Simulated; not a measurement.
# I(V) of Ir(100) / 5 layers LiF / Ir(100), part 2 of 2

How much leaks through the barrier in Ir(100) / 5 layers LiF / Ir(100)?

unnamed code; plane-wave DFT, PBE+D3(BJ), PAW files; relaxation of a short slab with its lowest layers held; PAW set soft_1 (the session's first sound run).

So far. Step 2 (Relaxing the junction's middle): The largest force component on a free atom ends at 0.018 eV/Å, under the tolerance of 0.03, after 7 steps.

### 3. Current against voltage

Bulk layers are now laid under and over the relaxed middle, so that the leads repeat exactly. The density is solved on a 7×7 mesh with one point along the slab's normal, since vacuum closes the cell; the transmission takes a finer 20×20 mesh, because tunnelling weighs small parts of the zone. The current is taken at 300 K, and the energy step of 0.036 eV resolves that Fermi function; the density is filled with the wider smearing of 0.1 eV, which the coarser mesh needs. The outer part of each lead acts as a reservoir.

This step: plane-wave DFT, PBE, PAW files; density and current solved under bias between two reservoirs (Landauer), middle relaxed in a short slab, bulk layers laid on; PAW set soft_1.

System of this step: Ir(100) / 5 layers LiF / Ir(100). The cell holds 35 atoms: 25 Ir, 5 F and 5 Li. Its edges and angles: a = 2.715 Å, b = 2.715 Å, c = 71.711 Å, α = 90.0°, β = 90.0°, γ = 90.0°. It derives from LiF and Ir. Regions: left lead, 13 atoms (13 Ir); barrier, 10 atoms (5 F and 5 Li); right lead, 12 atoms (12 Ir). Vacuum lies along c.

input.yaml

```yaml
crystal:
  lattice:
    - [2.7148657757, 0.0, 0.0]
    - [0.0, 2.7148657757, 0.0]
    - [0.0, 0.0, 71.7109114444]
  atoms:
    - { symbol: Ir, position: [0.0, 0.0, 0.0976141547] }
    - { symbol: Ir, position: [0.5, 0.5, 0.1243841393] }
    - { symbol: Ir, position: [0.0, 0.0, 0.151154124] }
    - { symbol: Ir, position: [0.5, 0.5, 0.1779241087] }
    - { symbol: Ir, position: [0.0, 0.0, 0.2046940933] }
    - { symbol: Ir, position: [0.5, 0.5, 0.231464078] }
    - { symbol: Ir, position: [0.0, 0.0, 0.2582340627] }
    - { symbol: Ir, position: [0.5, 0.5, 0.2850040473] }
    - { symbol: Ir, position: [0.0, 0.0, 0.311774032] }
    - { symbol: Ir, position: [0.5, 0.5, 0.3385440167] }
    - { symbol: Ir, position: [0.0, 0.0, 0.3653140013] }
    - { symbol: Ir, position: [0.5, 0.5, 0.3923243571] }
    - { symbol: Ir, position: [0.0, 0.0, 0.418088788] }
    - { symbol: F, position: [0.0, 0.0, 0.4561596706] }
    - { symbol: Li, position: [0.5, 0.5, 0.4555244487] }
    - { symbol: F, position: [0.5, 0.5, 0.4848965785] }
    - { symbol: Li, position: [0.0, 0.0, 0.4848277644] }
    - { symbol: F, position: [0.0, 0.0, 0.5136808632] }
    - { symbol: Li, position: [0.5, 0.5, 0.5135287079] }
    - { symbol: F, position: [0.5, 0.5, 0.5424601599] }
    - { symbol: Li, position: [0.0, 0.0, 0.5421867395] }
    - { symbol: F, position: [0.0, 0.0, 0.5711244856] }
    - { symbol: Li, position: [0.5, 0.5, 0.571474156] }
    - { symbol: Ir, position: [0.0, 0.0, 0.608968188] }
    - { symbol: Ir, position: [0.5, 0.5, 0.6346859987] }
    - { symbol: Ir, position: [0.0, 0.0, 0.6614559833] }
    - { symbol: Ir, position: [0.5, 0.5, 0.688225968] }
    - { symbol: Ir, position: [0.0, 0.0, 0.7149959527] }
    - { symbol: Ir, position: [0.5, 0.5, 0.7417659373] }
    - { symbol: Ir, position: [0.0, 0.0, 0.768535922] }
    - { symbol: Ir, position: [0.5, 0.5, 0.7953059067] }
    - { symbol: Ir, position: [0.0, 0.0, 0.8220758913] }
    - { symbol: Ir, position: [0.5, 0.5, 0.848845876] }
    - { symbol: Ir, position: [0.0, 0.0, 0.8756158607] }
    - { symbol: Ir, position: [0.5, 0.5, 0.9023858453] }
kpoints:
  mp_grid: { grid: [7, 7, 1] }
hamiltonian:
  xc: pbe
  pseudopotentials: { kind: paw, paw: { folder: soft_1 } }
scf:
  occupations: { method: fermi_dirac, width: 0.1 }
  max_iter: 80
output:
  current_voltage:
    leads: [[4, 6], [29, 31]]
    bias: [0.25, 0.5, 1.0]
    kmesh: [20, 20]
    de: 0.036
    electrode_ends: [12, 23]
  write_potential: true
  write_density: true
  volumetric_format: npy
  elf: true
```

Started as:

```bash
> dft run input.yaml --threads 8 --pin off --max-ram 15360MiB --backend cpu --events-out ev --progress --plain --runs-dir out
```

Numbers of over 12 decimals in the logs are rounded to 6 here.

The program printed:

```text
[...]
Crystal: 35 atoms, lattice volume = 528.545 Å³
Basis set: ecut = 420 eV, 10515 PW (Γ)
Bands: 285, of which v1, the nominal top of the filled ones, is band 238 counted from 1 (237 counted from 0)
Symmetry: 8 space group operations
[...]
k-points: 10 of 49
[...]
SCF iter   1: F=—  HF=-303502.981892 eV  |F-HF|=—  |Δ(HF+E_count)|=         —  Δρ=6.29e-2  dr2=1.11e2  ethr=3.10e-3  ⟨swp⟩=6.8  Hψ=10945  notcnv=0  defer=49
[...]
SCF iter  11: F=-303496.766435 eV  HF=-303496.766435 eV  |F-HF|=1.61e-8  |Δ(HF+E_count)|=   4.56e-8  Δρ=2.87e-6  dr2=5.87e-8  ethr=2.11e-11  ⟨swp⟩=13.5  Hψ=13919  notcnv=0
SCF 1 converged in 11 iterations: F = -303496.766435 eV  dr2 = 5.87e-8
[...]
bias +0 V, iteration  1: dr2 1.24e-1 eV, mean Fermi level 16.9668 eV
bias +0 V, iteration  2: dr2 4.51e-3 eV, mean Fermi level 16.9702 eV
bias +0 V, iteration  3: dr2 5.44e-4 eV, mean Fermi level 16.9680 eV
bias +0 V, iteration  4: dr2 3.02e-5 eV, mean Fermi level 16.9684 eV
bias +0 V, iteration  5: dr2 2.93e-6 eV, mean Fermi level 16.9686 eV
bias +0 V, iteration  6: dr2 2.24e-7 eV, mean Fermi level 16.9687 eV
bias +0 V, iteration  7: dr2 1.54e-8 eV, mean Fermi level 16.9687 eV
bias +0.25 V, iteration  1: dr2 2.02e2 eV, mean Fermi level 16.9645 eV
bias +0.25 V, iteration  2: dr2 4.02e1 eV, mean Fermi level 16.9670 eV
bias +0.25 V, iteration  3: dr2 5.68e-1 eV, mean Fermi level 16.9653 eV
bias +0.25 V, iteration  4: dr2 5.59e-3 eV, mean Fermi level 16.9654 eV
bias +0.25 V, iteration  5: dr2 1.03e-4 eV, mean Fermi level 16.9654 eV
bias +0.25 V, iteration  6: dr2 1.91e-5 eV, mean Fermi level 16.9654 eV
bias +0.25 V, iteration  7: dr2 1.80e-6 eV, mean Fermi level 16.9654 eV
bias +0.25 V, iteration  8: dr2 1.85e-7 eV, mean Fermi level 16.9654 eV
bias +0.25 V, iteration  9: dr2 2.96e-8 eV, mean Fermi level 16.9654 eV
bias +0.5 V, iteration  1: dr2 6.70e-5 eV, mean Fermi level 16.9626 eV
bias +0.5 V, iteration  2: dr2 1.98e-5 eV, mean Fermi level 16.9623 eV
bias +0.5 V, iteration  3: dr2 1.12e-5 eV, mean Fermi level 16.9622 eV
bias +0.5 V, iteration  4: dr2 1.16e-6 eV, mean Fermi level 16.9623 eV
bias +0.5 V, iteration  5: dr2 4.08e-8 eV, mean Fermi level 16.9623 eV
bias +1 V, iteration  1: dr2 1.15e-4 eV, mean Fermi level 16.9566 eV
bias +1 V, iteration  2: dr2 1.27e-4 eV, mean Fermi level 16.9554 eV
bias +1 V, iteration  3: dr2 6.09e-5 eV, mean Fermi level 16.9552 eV
bias +1 V, iteration  4: dr2 1.25e-6 eV, mean Fermi level 16.9549 eV
bias +1 V, iteration  5: dr2 7.77e-7 eV, mean Fermi level 16.9549 eV
bias +1 V, iteration  6: dr2 1.29e-7 eV, mean Fermi level 16.9549 eV
bias +1 V, iteration  7: dr2 4.30e-8 eV, mean Fermi level 16.9549 eV
transmission: 390 of 3894 steps passed
transmission: 781 of 3894 steps passed
[...]
transmission: 3894 of 3894 steps passed
[...]
SCF converged after 11 iterations
Free energy (F): -303496.766435 eV
[...]
Internal energy: -303496.045400 eV  (E = F + TS)
E sigma→0 (E₀):  -303496.405918 eV
Entropy (-TS):   -0.721035 eV (-20.601 meV/atom)
Fermi energy:    16.968760 eV
[...]
--- Band table (eV; the first three rows and the last of 10) ---
  k-point 0: bands = [... 234 lower, 16.3791, 16.4550, 16.4735, 16.5944, 16.5944, 16.6216, 16.6610, 16.7493, ... 43 higher]
  k-point 1: bands = [... 234 lower, 16.0043, 16.0991, 16.1057, 16.1770, 16.2456, 16.3320, 16.3996, 16.4564, ... 43 higher]
  k-point 2: bands = [... 234 lower, 16.3519, 16.4036, 16.4146, 16.4756, 16.5335, 16.5344, 16.5523, 16.5831, ... 43 higher]
  k-point 9: bands = [... 234 lower, 17.9671, 17.9681, 17.9702, 17.9789, 17.9798, 17.9919, 18.0058, 18.0227, ... 43 higher]
--- Current–voltage curve ---
  leads      : [4, 6] from 7.00 to 26.20 and [29, 31] from 45.51 to 64.71 Å, reservoirs outside 19.22 and 52.49
  electrodes : end at 29.98 and 43.67 Å
  density    : 329 bands, filled at a thermal energy of 1.000e-1 eV; current at 300 K
  bias (V)   current (A)   every other point   every other energy   edges, levels   drop (V)   electrons moved   misfit (meV)   iterations
        +0      0.0000e0            0.0000e0             0.0000e0        0.0000e0     +0.000            0.00e0           28.9   7
     +0.25    8.5927e-12          1.0578e-11           8.5740e-12      9.8124e-10     +0.249           8.27e-4           28.7   9
      +0.5    1.5461e-11          1.5961e-11           1.5450e-11      3.1486e-11     +0.497           1.66e-3           29.0   5
        +1    2.2783e-11          2.2026e-11           2.2799e-11      9.8745e-10     +0.995           3.34e-3           29.4   7
  At 0 V the conductance is 8.6832e-11 S, 1.1781e9 S/m².
```

Wall time 15 min (8 threads of AMD EPYC 7B13 (Zen 3), shared host); peak memory 7.1 GiB; 78 min of CPU time.

This run has no spin polarisation although its electron count is odd.

Numbers from this step:

- free energy: -303496.7664 eV
- energy at zero smearing: -303496.4059 eV
- Fermi energy: 16.97 eV
- conductance at 0 V: 1.18e9 S/m²
- conductance at 0 V per cell: 1.12e-6 G₀
- current at 0.25 V: 8.59e-12 A
- voltage drop at 0.25 V: 0.2487 V
- current at 0.5 V: 1.55e-11 A
- voltage drop at 0.5 V: 0.4974 V
- current at 1 V: 2.28e-11 A
- voltage drop at 1 V: 0.9950 V
- cell area: 7.370 Å²
- I/V at the lowest positive bias, per cell: 4.44e-7 G₀

Cell area 7.370 Å². The current through one cell, I by bias:

```
bias (V)  current through one cell, I (pA)
   0.000                                 0
   0.250                              8.59
   0.500                              15.5
   1.000                              22.8
```

Curves for up to five of the biases; the window between the two Fermi levels is ±V/2. Table of transmission per spin, zone mean by energy, zero at the mean Fermi level; read off at these points:

```
energy (eV)     0 V  0.25 V   0.5 V     1 V
     -0.792       -       -       -  2.8e-7
     -0.684       -       -       -  3.0e-7
     -0.576       -       -       -  3.3e-7
     -0.468       -       -  5.4e-7  2.3e-7
     -0.324       -  5.5e-7  5.6e-7  2.8e-7
     -0.216  5.3e-7  4.1e-7  4.2e-7  2.4e-7
     -0.144  5.8e-7  3.6e-7  3.6e-7  3.5e-7
     -0.108  4.8e-7  3.6e-7  3.5e-7  3.6e-7
     -0.036  5.8e-7  3.9e-7  3.8e-7  3.8e-7
      0.000  5.3e-7  4.0e-7  3.6e-7  4.7e-7
      0.108  5.9e-7  4.9e-7  4.0e-7  3.9e-7
      0.180  7.5e-7  1.3e-6  3.6e-7  2.7e-7
      0.216  7.5e-7  4.5e-7  3.5e-7  2.3e-7
      0.324       -  4.8e-7  3.8e-7  2.1e-7
      0.468       -       -  3.8e-7  1.6e-7
      0.576       -       -       -  1.5e-7
      0.684       -       -       -  1.5e-7
      0.792       -       -       -  1.3e-7
```

Open channels of the leads at 0 V, zone mean against energy, zero at the Fermi level:

```
energy (eV)  channels left  channels right
     -0.288           1.91            1.91
     -0.252           1.93            1.93
     -0.216           1.93            1.91
     -0.180            1.9            1.91
     -0.144           1.83            1.81
     -0.108           1.82            1.82
     -0.072           1.82            1.82
     -0.036           1.82            1.82
      0.000           1.84            1.84
      0.036           1.86            1.86
      0.072           1.92            1.92
      0.108           1.96            1.94
      0.144           1.92            1.92
      0.180           1.94            1.96
      0.216           2.06            2.06
      0.252           2.16            2.14
      0.288           2.19            2.23
```

Hartree potential energy less that at 0 V, planar mean against z:

```
z (Å)  0.25 V (eV)  0.5 V (eV)  1 V (eV)
  0.0     -0.00438     -0.0100   -0.0131
  2.5       0.0545       0.108     0.220
  5.0        0.110       0.221     0.441
  7.5        0.122       0.243     0.485
 10.0        0.122       0.244     0.486
 12.5        0.122       0.244     0.486
 15.0        0.122       0.243     0.486
 17.5        0.121       0.243     0.484
 20.0        0.122       0.244     0.486
 22.5        0.122       0.244     0.486
 25.0        0.122       0.244     0.486
 27.5        0.122       0.244     0.487
 30.0        0.122       0.244     0.487
 32.5       0.0960       0.192     0.383
 35.0       0.0415      0.0832     0.165
 37.5      -0.0179     -0.0358   -0.0732
 40.0      -0.0799      -0.160    -0.321
 42.5       -0.126      -0.251    -0.504
 45.0       -0.129      -0.257    -0.515
 47.5       -0.128      -0.256    -0.514
 50.0       -0.128      -0.256    -0.512
 52.5       -0.127      -0.253    -0.507
 55.0       -0.127      -0.254    -0.509
 57.5       -0.128      -0.256    -0.513
 60.0       -0.128      -0.256    -0.514
 62.5       -0.128      -0.256    -0.514
 65.0       -0.128      -0.256    -0.514
 67.5       -0.103      -0.208    -0.404
 70.0      -0.0448     -0.0910    -0.173
```

Valence density in the ca plane at fractional y = 0.000, with atoms of Ir and F and Li within 0.2 Å of it. It is the smooth field of the valence electrons, not physical close to the nuclei.

Ten even steps from '0' (0 e/Å³) to '9' (13 e/Å³), each cell a mean:
```
00146620000003664100027410013100156100031000
00013210000001331000001100000000011000000000
00000000000000000000000000000000000000000000
00000000000000000000000000000000000000000000
00000000000000000000000000000000000000000000
00012100000000121000000000000000000000000000
00135420000002453000014200001000033100010000
00157630000003675100039610036100288200163000
```
Columns run along c (16.0 Å, from fractional 0.34 to 0.57 of the cell), rows up along a (2.7 Å). Atoms in or near the plane, at fractional coordinates: Ir at (0.37, 0.00), Ir at (0.42, 0.00), F at (0.46, 0.00), Li at (0.48, 0.00), F at (0.51, 0.00), Li at (0.54, 0.00).

Electrostatic potential energy in the ca plane at fractional y = 0.000, with atoms of Ir and F and Li within 0.2 Å of it. With pseudopotentials it is smooth inside the atoms' cores, unlike the true potential.

Ten even steps from '0' (-53 eV) to '9' (20 eV), each cell a mean:
```
69999840003899997200169995348985579963479865
89999973236999998522589998689998789997799987
99999987678999999877899999999999999999999999
99999999999999999999999999999999999999999999
99999998889999999988999999999999999999999999
89999985457999998644689999899998899998899998
79999951014899997300379996469986679975589976
69999840003899996100169984348975469953369854
```
Columns run along c (16.0 Å, from fractional 0.33 to 0.55 of the cell; values clipped at the 3rd and 97th percentile), rows up along a (2.7 Å). Atoms in or near the plane, at fractional coordinates: Ir at (0.37, 0.00), Ir at (0.42, 0.00), F at (0.46, 0.00), Li at (0.48, 0.00), F at (0.51, 0.00), Li at (0.54, 0.00).

ELF in the ca plane at fractional y = 0.000, with atoms of Ir and F and Li within 0.2 Å of it. It is the smooth field of the valence electrons, not physical close to the nuclei.

Ten even steps from '0' (0.17 × 1e-1) to '9' (9.55 × 1e-1), each cell a mean:
```
22455553211235556411587773058305877850385027
22345532222234554310378761001002688730010015
33223322333222333210135420000000344300000002
33333333333322334320000000000000000000000000
33223223333322233320012210000000122100000000
22234432222223444210267741000001577520000004
22355543211235555311587873025104787740153027
12464553211235546411675774089505866860598137
```
Columns run along c (16.0 Å, from fractional 0.34 to 0.57 of the cell), rows up along a (2.7 Å). Atoms in or near the plane, at fractional coordinates: Ir at (0.37, 0.00), Ir at (0.42, 0.00), F at (0.46, 0.00), Li at (0.48, 0.00), F at (0.51, 0.00), Li at (0.54, 0.00).

The biased cycles converged, and the potential of a lead differs from one period to the next by at most 29 meV, within some hundredths of an eV as wanted.

By hand: at 1 V the transmission averages 2.9e-7 per spin between −V/2 and V/2, so I ≈ G0 T V = 7.748×10⁻⁵ S × 2.9e-7 × 1 V = 2.2e-11 A, against 2.3e-11 A from the program's sum.

### 4. Differences of the sweep

This step: plane-wave DFT, PBE, PAW files; density and current solved under bias between two reservoirs (Landauer), differences of the sweep; PAW set soft_1.

The dI/dV by differences by bias:

```
bias (V)  dI/dV by differences (G0 a cell)
   0.125                            4.4e-7
   0.375                            3.5e-7
   0.750                            1.9e-7
```

### 5. What came out

| Property | Result |
| --- | --- |
| conductance at 0 V | 1.2e9 S/m² |
| current density at 0.25 V | 1.17e8 A/m² |
| current density at 0.5 V | 2.10e8 A/m² |
| current density at 1 V | 3.09e8 A/m² |
| voltage drop at 1 V | 0.995 V |

What this shows: The junction passes 3.1e8 A/m² at 1 V and has a conductance of 1.2e9 S/m² at 0 V. With 1.1e-6 G0 per surface cell the junction is in the tunnelling regime. 99.5 % of the bias falls between the cuts in the two leads at 1 V, the rest at the reservoirs. I/V changes by a factor of 0.66 from 0.25 to 1 V: the curve is sublinear. The conductance at 0 V is 2.5 times I/V at 0.25 V: the program adds narrow levels between its energy steps, which lift the value at 0 V over the thermal mean of the listed points, 5.3e-7, and weigh less under bias. The program's estimate of what unresolved edges and levels may hide is 114 times the current at worst; it passes a fifth at 0.25, 0.5 and 1 V, so those currents, and ratios taken from them, are uncertain by as much. On every other k-point the current differs by up to 23 % (at 0.25 V), so the mesh isn't converged. A semilocal functional makes the barrier's gap too small, which is expected to leave the current too high. Spin-orbit coupling is left out, which matters for Ir. The LiF is strained by -4.6 % in plane.

[Logs are printed without paths, hosts, clocks, repeated set-up lines and the standing remarks that a program may print on its own settings, such as how far it seeks lower states.]

[Hosts, paths, dates, database ids (printed as entryN), source tags and the programs' standing remarks are cut or masked in the printed files.]
